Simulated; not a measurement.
# puckered SnS bilayer, AB: dipole of the cell against applied field, fitted and tested on a withheld row

System: puckered SnS bilayer, AB, 4 Sn and 4 S in the cell. Cell as run: a = 4.178, b = 4.042, c = 26.538 Å, angles 90.0, 90.0, 90.0°, 8 atoms. From the study “Puckered SnS bilayer (AB) in a perpendicular field”.

Method: plane-wave DFT, PBE-D3(BJ), built-in PAW; response to a field along the normal, atoms held. The program's warnings: xc potential rough in thin density. Semilocal functionals give gaps that are too small, and excitons are not included. Spin-orbit coupling is left out, which matters for the bands of elements this heavy.

The table, with one value held back:

```csv
applied field (V/Å),dipole of the cell (e·Å)
-0.4,-0.3994
-0.3,?
-0.2,-0.1995
-0.1,-0.0998
-0.05,-0.0499
0,0.0000
0.05,0.0499
0.1,0.0998
0.2,0.1995
0.3,0.2994
0.4,0.3994
```

**Question.** What dipole of the cell should the row at applied field = -0.3 V/Å hold? Fit a suitable law to the other rows.

**Law.** In a weak field the induced dipole is proportional to the field, so the points should lie on a straight line whose intercept is the permanent dipole. In symbols, p = c0 + c1 F, with dipole of the cell in e·Å.

**Fit.** Least squares on 10 rows: the means are 0.03 for F and 0.02994 for the value; the sums about the means are Sxx = 0.506 and Sxy = 0.505108. So c1 = Sxy/Sxx = 0.998237 and c0 = 0.02994 − c1 × 0.03 = -7.1146e-6.

```csv
applied field (V/Å),computed,fit,computed − fit
-0.4,-0.3994,-0.39930,-0.00010
-0.2,-0.1995,-0.19965,0.00015
-0.1,-0.0998,-0.09983,0.00003
-0.05,-0.0499,-0.04992,0.00002
0,0.0000,-0.00001,0.00001
0.05,0.0499,0.04990,0.00000
0.1,0.0998,0.09982,-0.00002
0.2,0.1995,0.19964,-0.00014
0.3,0.2994,0.29946,-0.00006
0.4,0.3994,0.39929,0.00011
```

The slope, 0.998 e Å²/V, is the response of the cell; times 14.40 eV Å it is a polarisability volume α of 14.4 Å³. Over the cell's area of 16.89 Å², 4πα/A = 10.7 Å, which in a slab model is d (1 − 1/ε).

**Prediction.** At applied field = -0.3 V/Å the law predicts -0.29948 e·Å. The computed value is -0.2994 e·Å, 0.00008 above the prediction (under 0.1 % of it). The row lies between fitted rows, so this is an interpolation. The miss is about equal to the rms residual of the fit, 0.00008.

Wall times in the study that this comes from, which may hold more runs than are used here (PBE-D3(BJ), SnS, 8 atoms, k-mesh 10×12×1, cutoff 420 eV), all on 4 threads of Intel Xeon Platinum 8488C (Sapphire Rapids), shared host:

| run | runs | wall time |
| --- | --- | --- |
| SCF, bands and DOS | 1 | 48 s |
| SCF and bands | 10 | 32 to 42 s each |

[Logs are printed without paths, hosts, clocks, repeated set-up lines and the standing remarks that a program may print on its own settings, such as how far it seeks lower states.]

[Hosts, paths, dates, database ids (printed as entryN), source tags and the programs' standing remarks are cut or masked in the printed files.]

[Maps of the electrostatic potential energy from the program leave out the sawtooth potential of an applied field or a dipole correction, so their vacuum need not be flat; planar profiles and work functions include it.]
